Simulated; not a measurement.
## WSSe/WSSe (bilayer of trigonal-prismatic sheets): converging the G0W0 gap

Wanted: a G0W0 gap for WSSe/WSSe (bilayer of trigonal-prismatic sheets) that is converged in bands and cutoff, or an estimate of the limit.

Main program and level: unnamed code; G0W0 on PBE, plane waves, PAW; PAW set soft_1.

## (1) Starting point

The cell holds 6 atoms: 2 W, 2 S and 2 Se. Its edges and angles: a = 3.219 Å, b = 3.219 Å, c = 43.400 Å, α = 90.0°, β = 90.0°, γ = 120.0°. Regions: layer 1 (WSSe), 3 atoms (1 W, 1 S and 1 Se); layer 2 (WSSe), 3 atoms (1 W, 1 S and 1 Se). Vacuum lies along c.

As a file:

```cif
data_structure
_symmetry_space_group_name_H-M 'P 1'
_symmetry_Int_Tables_number 1
_cell_length_a 3.2187
_cell_length_b 3.2187
_cell_length_c 43.4000
_cell_angle_alpha 90.000
_cell_angle_beta 90.000
_cell_angle_gamma 120.000
_cell_volume 389.39
loop_
_atom_site_label
_atom_site_type_symbol
_atom_site_fract_x
_atom_site_fract_y
_atom_site_fract_z
_atom_site_occupancy
W1 W 0.33333 0.66667 0.42329 1
S2 S 0.66667 0.33333 0.45880 1
Se3 Se 0.66667 0.33333 0.38368 1
W4 W 0.33333 0.66667 0.58076 1
S5 S 0.66667 0.33333 0.61632 1
Se6 Se 0.66667 0.33333 0.54117 1
```

The structure was relaxed with PBE-D3(BJ). The runs that relaxed it are not among those shown. Spin-orbit coupling is left out unless a step names it. The Coulomb interaction is cut off across the vacuum.

## (2) 232 empty bands, screening to 41 eV

Now the one-shot GW correction: screening in the RPA, then the self-energy of the levels asked for. This step takes PAW set soft_1 files.

The input, input.yaml:

```yaml
crystal:
  lattice:
    - [3.218727622, 0.0, 0.0]
    - [-1.609363811, 2.7874998886, 0.0]
    - [0.0, 0.0, 43.4]
  atoms:
    - { symbol: W, position: [0.3333333333, 0.6666666667, 0.4232864037] }
    - { symbol: S, position: [0.6666666667, 0.3333333333, 0.4587960503] }
    - { symbol: Se, position: [0.6666666667, 0.3333333333, 0.3836754052] }
    - { symbol: W, position: [0.3333333333, 0.6666666667, 0.5807617583] }
    - { symbol: S, position: [0.6666666667, 0.3333333333, 0.6163245948] }
    - { symbol: Se, position: [0.6666666667, 0.3333333333, 0.541170119] }
  periodic: [true, true, false]
kpoints:
  mp_grid: { grid: [6, 6, 1] }
hamiltonian:
  xc: pbe
  pseudopotentials: { kind: paw, paw: { folder: soft_1 } }
scf:
  occupations: { method: fixed }
gw:
  n_empty_bands: 232
  ecut_chi: 41
  qp_bands: [v2, c2]
  qp_kpoints: band_edges
  screening: { model: contour_deformation }
```

Launch:

```
> dft run input.yaml --threads 4 --pin off --max-ram 17510MiB --backend cpu --events-out ev --progress --plain --runs-dir out
```

Numbers of over 12 decimals in the logs are rounded to 6 here.

Log:

```text
Engine: dft, aarch64-unknown-linux-gnu
Pseudopotentials: kind: paw
Pseudopotential: W, paw, valence charge 14, recommended cutoff 420 eV (normal), soft_1/W.paw
Pseudopotential: S, paw, valence charge 6, recommended cutoff 420 eV (normal), soft_1/S.paw
Pseudopotential: Se, paw, valence charge 16, recommended cutoff 420 eV (normal), soft_1/Se.paw
Functional definition: PBE
  parameter kappa = 0.804
  parameter beta = 0.066725
  exchange = pbe_x(kappa = kappa, mu = beta*pi^2/3)
  correlation = pbe_c(beta = beta)
Crystal: 6 atoms, lattice volume = 389.394 Å³
Basis set: ecut = 420 eV, 7717 PW (Γ)
Bands: 44, of which v1, the nominal top of the filled ones, is band 36 counted from 1 (35 counted from 0)
Symmetry: 6 space group operations
Space group: P3m1 (ITA 156), of the structure as read, at distance tolerance 7.3e-5 Å
k-points: 7 of 36 (time reversal used)
Non-local potential: W, projectors of the file, l = 0: 3, l = 1: 2, l = 2: 2, l = 3: 1
Non-local potential: S, projectors of the file, l = 0: 2, l = 1: 2, l = 2: 1
Non-local potential: Se, projectors of the file, l = 0: 2, l = 1: 2, l = 2: 3, l = 3: 1
PAW form: soft (Blöchl's): semilocal exchange-correlation on the pseudo side does not see the compensation charge
PAW one-centre angular grid: W, 590 points (default); XC on 64 Gauss nodes
PAW one-centre angular grid: S, 110 points (default); XC on 64 Gauss nodes
PAW one-centre angular grid: Se, 590 points (default); XC on 64 Gauss nodes
Initial density: superposition of atomic densities (neutral atoms: chi_scale 0, normalization atom)
Initial wavefunctions: pseudopotential atomic-orbital guess
Functional: x = pbe(κ = 0.804, μ = 0.219515), c = pbe(β = 0.066725)
SCF iter   1: F=—  HF=-33518.924373 eV  |F-HF|=—  |Δ(HF+E_count)|=         —  Δρ=2.18e-2  dr2=3.04e0  ethr=3.10e-3  ⟨swp⟩=6.9  Hψ=1523  notcnv=0  defer=36
preconditioner: auto → Resta (q_TF=auto, 2.059 Å⁻¹)  ε∞=2.6  [insulator: Δε(μ)=1.591 eV  Ē_g=8.815 eV  n_scr=28 (ndim 8)  ℏωp=11.3 eV  f_vac=0.681  ε∞_Penn≈2.6  vacuum switching on, ρ_ref=5.6e-3 e/Å³]
SCF iter   2: F=—  HF=-33518.374314 eV  |F-HF|=—  |Δ(HF+E_count)|=   5.50e-1  Δρ=1.11e-2  dr2=1.76e0  ethr=3.10e-3  ⟨swp⟩=5.0  Hψ=675  notcnv=0  defer=39
SCF iter   3: F=—  HF=-33518.309119 eV  |F-HF|=—  |Δ(HF+E_count)|=   6.52e-2  Δρ=7.50e-3  dr2=1.51e0  ethr=2.45e-3  ⟨swp⟩=4.0  Hψ=493  notcnv=0  defer=36
SCF iter   4: F=—  HF=-33518.162192 eV  |F-HF|=—  |Δ(HF+E_count)|=   1.47e-1  Δρ=2.61e-3  dr2=2.97e-2  ethr=2.10e-3  ⟨swp⟩=3.0  Hψ=431  notcnv=0  defer=40
SCF iter   5: F=—  HF=-33518.184032 eV  |F-HF|=—  |Δ(HF+E_count)|=   2.18e-2  Δρ=2.03e-3  dr2=2.03e-2  ethr=4.12e-5  ⟨swp⟩=4.0  Hψ=686  notcnv=0  defer=42
SCF iter   6: F=—  HF=-33518.181791 eV  |F-HF|=—  |Δ(HF+E_count)|=   2.24e-3  Δρ=9.59e-4  dr2=3.05e-2  ethr=2.81e-5  ⟨swp⟩=4.7  Hψ=606  notcnv=0  defer=42
SCF iter   7: F=—  HF=-33518.180248 eV  |F-HF|=—  |Δ(HF+E_count)|=   1.54e-3  Δρ=6.16e-4  dr2=3.20e-3  ethr=2.81e-5  ⟨swp⟩=4.6  Hψ=558  notcnv=0  defer=42
SCF iter   8: F=—  HF=-33518.179226 eV  |F-HF|=—  |Δ(HF+E_count)|=   1.02e-3  Δρ=2.19e-4  dr2=1.94e-4  ethr=4.44e-6  ⟨swp⟩=3.3  Hψ=548  notcnv=0  defer=42
SCF iter   9: F=—  HF=-33518.179342 eV  |F-HF|=—  |Δ(HF+E_count)|=   1.16e-4  Δρ=1.49e-4  dr2=3.10e-4  ethr=2.70e-7  ⟨swp⟩=3.4  Hψ=677  notcnv=0  defer=42
SCF iter  10: F=—  HF=-33518.179317 eV  |F-HF|=—  |Δ(HF+E_count)|=   2.58e-5  Δρ=5.49e-5  dr2=5.18e-5  ethr=2.70e-7  ⟨swp⟩=2.7  Hψ=460  notcnv=0  defer=41
SCF iter  11: F=—  HF=-33518.179306 eV  |F-HF|=—  |Δ(HF+E_count)|=   1.01e-5  Δρ=1.65e-5  dr2=2.10e-6  ethr=7.20e-8  ⟨swp⟩=3.3  Hψ=634  notcnv=0  defer=36
SCF iter  12: F=—  HF=-33518.179307 eV  |F-HF|=—  |Δ(HF+E_count)|=   5.31e-7  Δρ=6.62e-6  dr2=1.14e-6  ethr=2.91e-9  ⟨swp⟩=4.1  Hψ=669  notcnv=0  defer=36
SCF iter  13: F=—  HF=-33518.179307 eV  |F-HF|=—  |Δ(HF+E_count)|=   4.24e-8  Δρ=3.83e-6  dr2=3.47e-7  ethr=1.58e-9  ⟨swp⟩=2.7  Hψ=445  notcnv=0  defer=36
SCF iter  14: F=-33518.179307 eV  HF=-33518.179307 eV  |F-HF|=1.15e-8  |Δ(HF+E_count)|=   1.82e-8  Δρ=1.40e-6  dr2=2.16e-8  ethr=1.39e-10  ⟨swp⟩=17.4  Hψ=1890  notcnv=0
SCF 1 converged in 14 iterations: F = -33518.179307 eV  dr2 = 2.16e-8
  greatest PAW one-centre occupation: 1.000 electrons in one spin orbital (limit 2), on the Se atom at site 5 (counted from 0), in its partial waves of l = 2
NSCF: frozen V_eff on 7 k-points
G₀W₀ screening: q 1/7
[... further progress lines ...]
SCF converged after 14 iterations
Free energy (F): -33518.179307 eV
Harris-Foulkes:  -33518.179307 eV  (|F-HF|=1.15e-8)
Internal energy: -33518.179307 eV  (E = F + TS)
E sigma→0 (E₀):  -33518.179307 eV
Fermi energy:    -5.057446 eV
--- Per-component energies (eV) ---
  E_band       = -2283.928404
  E_kinetic    = 1279.106828
  E_local      = -356233.654664  (includes V_loc(G=0)·N_el)
  E_nonlocal   = -690.219013
  E_hartree    = 177445.185078
  E_xc         = -884.785304
  E_vxc        = -810.852000  (∫ρ·V_xc dr)
  E_paw        = -22632.045987  (= ΣΔE_a)
  E_vpaw       = -718.669118  (= ΣTr[D̂ρ^β])
  E_aug_tail   = -0.000426  (compensation charges beyond the density's cutoff)
  E_ewald      = 168198.234181
  E_smearing   = -0.000000  (= −TS)
  E_closure    = -0.000000  (closes the sum)
  Σ components = -33518.179307   (vs F -33518.179307, Δ=0.00e0)
--- Band table (eV; the first three rows and the last of 7) ---
  k-point 0: bands = [... 32 lower, -6.2651, -6.2651, -5.8033, -5.1154, -2.7550, -2.7550, -2.5065 (-2.5065°), -2.5065 (-2.5065°), ... 4 higher]
  k-point 1: bands = [... 32 lower, -6.6868, -6.5643, -5.9869, -5.4388, -3.5407, -3.0254, -2.9528, -2.6370, ... 4 higher]
  k-point 2: bands = [... 32 lower, -6.9680, -6.7685, -6.2944, -6.2201, -3.4635, -3.2181, -2.7849, -2.5433, ... 4 higher]
  k-point 6: bands = [... 32 lower, -8.1461, -7.3773, -5.7317, -5.0574, -3.9094, -3.2312, -2.7172, -1.9746, ... 4 higher]
  ° read free of the cell's end (the report's vacuum.weakly_bound_levels)
--- G₀W₀: contour deformation, 7 samples at zero and on the imaginary axis and 1 off it, 36 q-points, 232 empty bands' worth ---
  eigenvalues of the whole cell's RPA ε∞ on this k-mesh (on a slab, of 1 + 4πα/V) = 1.2436, 5.0818, 5.0818; static W/v taken at q = 0 is 0.351433
  bands read: the sum over 268 bands ends inside a degenerate multiplet in 1 slot, whose members it reads at an even weight; the widest, k=0: bands 268 to 269 (counted from 1) at 1/2 each
  gw.qp_kpoints: band_edges: 7 of 7 stored k-points solved, in 1 pass; an edge of the gap read off the rows below is read off those points alone
    ik  band        ε_KS         Σx   Σc(E_QP)       V_xc       Z   E_QP_lin       E_QP  E_QP is
     0    35     -5.8033   -18.2378     1.3228   -17.0111  0.7454    -5.7074    -5.7071  root
     0    36     -5.1154   -18.5285     1.1393   -17.5401  0.7458    -4.9650    -4.9646  root
     0    37     -2.7550   -13.8302    -3.6475   -18.3744  0.7444    -1.8322    -1.8583  root
     0    38     -2.7550   -13.8302    -3.6475   -18.3744  0.7444    -1.8322    -1.8583  root
     1    35     -5.9869   -18.8176     1.6651   -17.2627  0.7462    -5.8769    -5.8766  root
     1    36     -5.4388   -18.8789     1.3942   -17.6287  0.7414    -5.2952    -5.2947  root
     1    37     -3.5407   -12.9337    -3.2905   -16.9477  0.7536    -2.8028    -2.8173  root
     1    38     -3.0254   -13.3768    -3.5874   -17.7583  0.7550    -2.2139    -2.2313  root
     2    35     -6.2944   -19.2198     2.2044   -17.0687  0.7456    -6.2413    -6.2412  root
     2    36     -6.2201   -18.4742     1.7502   -16.7911  0.7325    -6.1530    -6.1529  root
     2    37     -3.4635   -13.4458    -3.5646   -17.7433  0.7477    -2.7147    -2.7306  root
     2    38     -3.2181   -15.3627    -3.6884   -19.9191  0.7381    -2.3251    -2.3500  root
     3    35     -6.0089   -18.6329     2.2236   -16.4360  0.7513    -5.9822    -5.9822  root
     3    36     -5.9673   -17.9597     1.7861   -16.1701  0.7445    -5.9708    -5.9708  root
     3    37     -2.9738   -16.6370    -4.1129   -21.6705  0.7285    -2.0212    -2.0533  root
     3    38     -2.7032   -14.5261    -4.0987   -19.4119  0.7283    -1.8908    -1.9162  root
     4    35     -6.2965   -19.0898     2.0164   -17.1471  0.7454    -6.2229    -6.2228  root
     4    36     -5.7662   -19.3104     1.6817   -17.7631  0.7386    -5.6322    -5.6318  root
     4    37     -3.9591   -13.1247    -3.1961   -17.0150  0.7554    -3.2529    -3.2649  root
     4    38     -3.2852   -13.3264    -3.3279   -17.3801  0.7542    -2.5458    -2.5593  root
     5    35     -6.2394   -18.6506     1.4015   -17.3689  0.7452    -6.1199    -6.1197  root
     5    36     -5.5670   -18.6385     1.3923   -17.3724  0.7447    -5.4412    -5.4408  root
     5    37     -3.3891   -14.5916    -3.4963   -18.8660  0.7438    -2.5927    -2.6110  root
     5    38     -2.7341   -14.5653    -3.6097   -18.9643  0.7421    -1.9257    -1.9449  root
     6    35     -5.7317   -18.6284     0.9000   -17.8976  0.7481    -5.5629    -5.5624  root
     6    36     -5.0574   -18.6150     0.8982   -17.8932  0.7478    -4.8815    -4.8810  root
     6    37     -3.9094   -15.6333    -3.3179   -19.8030  0.7467    -3.0377    -3.0576  root
     6    38     -3.2312   -15.6364    -3.3111   -19.8097  0.7459    -2.3492    -2.3690  root
```

Elapsed: 2.1 min, on 4 threads of Arm Neoverse V1, shared host; peak memory 2.7 GiB.

Reading the cycles: dr2 is the Hartree energy of the density residual (eV), the measure of convergence; HF is the Harris–Foulkes estimate of the energy, which meets the free energy F at convergence.

Numbers from this step:

- bands summed: 268
- plane waves in the screening matrix: 243
- q-points in the mesh: 36
- G0W0 gap on the mesh: 1.616 eV
- k of the valence top: 0.3333, 0.3333, 0
- k of the conduction bottom: 0.1667, 0.1667, 0
- starting gap on the mesh: 1.098 eV
- Z at the valence top: 0.7478
- Z at the conduction bottom: 0.7554
- least direct G0W0 gap on the computed points: 1.823 eV

The gap on the mesh goes from 1.10 eV to 1.62 eV, a correction of +0.52 eV. Between the two edge states, bare exchange in place of the xc potential would open the gap by 4.61 eV, and correlation takes back 4.09 eV.

## (3) 574 empty bands, screening to 75 eV

Another rung: the empty bands reach about as high as the screening cutoff, so the two stay in balance.

Changes to input.yaml since step 2:

```diff
@@ -20,5 +20,6 @@
   occupations: { method: fixed }
+  convergence: { dr2_threshold: 1.0e-10 }
 gw:
-  n_empty_bands: 232
-  ecut_chi: 41
+  n_empty_bands: 574
+  ecut_chi: 75.0
   qp_bands: [v2, c2]
```

Log:

```text
[...]
Crystal: 6 atoms, lattice volume = 389.394 Å³
Basis set: ecut = 420 eV, 7717 PW (Γ)
Bands: 44, of which v1, the nominal top of the filled ones, is band 36 counted from 1 (35 counted from 0)
Symmetry: 6 space group operations
[...]
k-points: 7 of 36 (time reversal used)
[...]
SCF iter   1: F=—  HF=-33518.924373 eV  |F-HF|=—  |Δ(HF+E_count)|=         —  Δρ=2.18e-2  dr2=3.04e0  ethr=3.10e-3  ⟨swp⟩=6.9  Hψ=1523  notcnv=0  defer=36
[...]
SCF iter  19: F=-33518.179307 eV  HF=-33518.179307 eV  |F-HF|=2.18e-10  |Δ(HF+E_count)|=  9.46e-11  Δρ=4.20e-8  dr2=1.66e-11  ethr=1.00e-12  ⟨swp⟩=18.6  Hψ=1617  notcnv=0
SCF 1 converged in 19 iterations: F = -33518.179307 eV  dr2 = 1.66e-11
[...]
NSCF: frozen V_eff on 7 k-points
WARN: eigensolver did not converge (k=4): 2 band(s) unlocked after 6 eigensolves, warm-restarted (20 sweeps on the last) at ethr=1.15e-11 eV (storage-precision floor; scheduled 1.00e-12 eV) (lowest unlocked band 613, counted from 0; max residual 7.34e-4 eV among the unlocked bands, 7.34e-4 eV over every band; other slots of this pass that fall short are told together in one closing line; warning suppressed until the next SCF loop or pass starts)
G₀W₀ screening: q 1/7
[... further progress lines ...]
SCF converged after 19 iterations
Free energy (F): -33518.179307 eV
[...]
Internal energy: -33518.179307 eV  (E = F + TS)
E sigma→0 (E₀):  -33518.179307 eV
Fermi energy:    -5.057425 eV
[...]
--- Band table (eV; the first three rows and the last of 7) ---
[...]
° read free of the cell's end (the report's vacuum.weakly_bound_levels)
[...]
band pass: the eigensolver left bands unlocked in 1 slot; of largest residual, k=4: 1 band unlocked, the lowest band 614 (counted from 1), max residual 4.13e-5 eV over all its bands; `*` marks the rows of those k-points, and any row can be off: every row's sums read bands of every k-point
[...]
0    35     -5.8032   -18.2378     1.0326   -17.0111  0.7387    -5.9982    -5.9974  root
     0    36     -5.1154   -18.5285     0.8375   -17.5401  0.7387    -5.2667    -5.2663  root
     0    37     -2.7549   -13.8302    -3.9650   -18.3744  0.7369    -2.1665    -2.1758  root
     0    38     -2.7549   -13.8302    -3.9650   -18.3744  0.7369    -2.1665    -2.1758  root
     1    35     -5.9868   -18.8176     1.3555   -17.2628  0.7392    -6.1870    -6.1862  root
     1    36     -5.4388   -18.8789     1.0925   -17.6288  0.7344    -5.5970    -5.5965  root
     1    37     -3.5406   -12.9337    -3.5749   -16.9477  0.7474    -3.0968    -3.1016  root
     1    38     -3.0253   -13.3768    -3.8725   -17.7583  0.7489    -2.5098    -2.5163  root
[...]
4    35     -6.2965   -19.0898     1.7018   -17.1472  0.7387    -6.5386    -6.5372  root *
     4    36     -5.7662   -19.3104     1.3739   -17.7631  0.7318    -5.9403    -5.9396  root *
     4    37     -3.9590   -13.1247    -3.4709   -17.0150  0.7493    -3.5357    -3.5396  root *
     4    38     -3.2851   -13.3264    -3.6092   -17.3801  0.7481    -2.8360    -2.8406  root *
[...]
6    35     -5.7316   -18.6284     0.5973   -17.8976  0.7418    -5.8654    -5.8651  root
     6    36     -5.0574   -18.6150     0.5905   -17.8932  0.7414    -5.1890    -5.1887  root
     6    37     -3.9093   -15.6333    -3.6486   -19.8030  0.7390    -3.3819    -3.3882  root
     6    38     -3.2311   -15.6364    -3.6478   -19.8097  0.7381    -2.6993    -2.7057  root
```

The job ended after 13 min (4 threads; peak memory 7.4 GiB).

This step gave:

```
bands summed                                 : 610
plane waves in the screening matrix          : 553
q-points in the mesh                         : 36
G0W0 gap on the mesh                         : 1.649 eV
k of the valence top                         : 0.3333, 0.3333, 0
k of the conduction bottom                   : 0.1667, 0.1667, 0
starting gap on the mesh                     : 1.098 eV
Z at the valence top                         : 0.7414
Z at the conduction bottom                   : 0.7493
least direct G0W0 gap on the computed points : 1.800 eV
```

Against the run with 6×6×1 mesh, 232 empty bands, screening to 41 eV, PAW set soft_1 files, the gap moves by +0.03 eV.

## (4) The runs together

Times are wall times on 4 threads of Arm Neoverse V1, shared host, good to a factor of about two.

| mesh | files | frequency | bands summed | cutoff (eV) | start (eV) | G0W0 (eV) | time | host memory (GiB) |
| --- | --- | --- | --- | --- | --- | --- | --- | --- |
| 6×6×1 | PAW set soft_1 | contour deformation | 268 | 41 | 1.098 | 1.616 | 2.1 min | 2.7 |
| 6×6×1 | PAW set soft_1 | contour deformation | 610 | 75 | 1.098 | 1.649 | 13 min | 7.4 |

How the two edges are built up, in eV (the quasiparticle level is the starting level plus Σx plus Σc less Vxc):

| run | edge | start | Σx | Σc | Vxc | Z | QP |
| --- | --- | --- | --- | --- | --- | --- | --- |
| 268 bands | valence top | -5.06 | -18.61 | 0.90 | -17.89 | 0.75 | -4.88 |
| 268 bands | conduction bottom | -3.96 | -13.12 | -3.20 | -17.02 | 0.76 | -3.26 |
| 610 bands | valence top | -5.06 | -18.61 | 0.59 | -17.89 | 0.74 | -5.19 |
| 610 bands | conduction bottom | -3.96 | -13.12 | -3.47 | -17.02 | 0.75 | -3.54 |

## (5) Outcome

| Quantity | Value |
| --- | --- |
| 268 bands, 41 eV | 1.616 eV |
| 610 bands, 75 eV | 1.649 eV |
| estimated limit in bands and cutoff | 1.67 eV |
| mesh and start | 6×6×1, PBE |

**Reading.** A line in one over the bands through the two rungs gives 1.67 eV, +0.03 eV from the top rung; with two points alone it is an unchecked estimate. The rungs stand 0.06 eV (268 bands) and 0.03 eV (610 bands) from it. From 268 to 610 bands the gap moves by +0.03 eV while the time grows 6.1-fold. Σc changes by −0.31 eV at the valence top and −0.27 eV at the conduction bottom, so the levels themselves move more than the gap between them. The mesh in the plane is coarse for a sheet; gap and any exciton binding can still move on denser ones. The many-body steps are scalar-relativistic: spin-orbit coupling is not in them.

[Paths, hosts, dates, memory and timing lines, banners, echoed tables and standing remarks are left out of the program output.]

[Logs are printed without paths, hosts, clocks, repeated set-up lines and the standing remarks that a program may print on its own settings, such as how far it seeks lower states.]

[Runs of the session that timed out or met a known fault of the program may be left out.]

[Cells called generated may have been cut or substituted from an entry of the Crystallography Open Database or the Materials Project.]

[Hosts, paths, dates, database ids (printed as entryN), source tags and the programs' standing remarks are cut or masked in the printed files.]
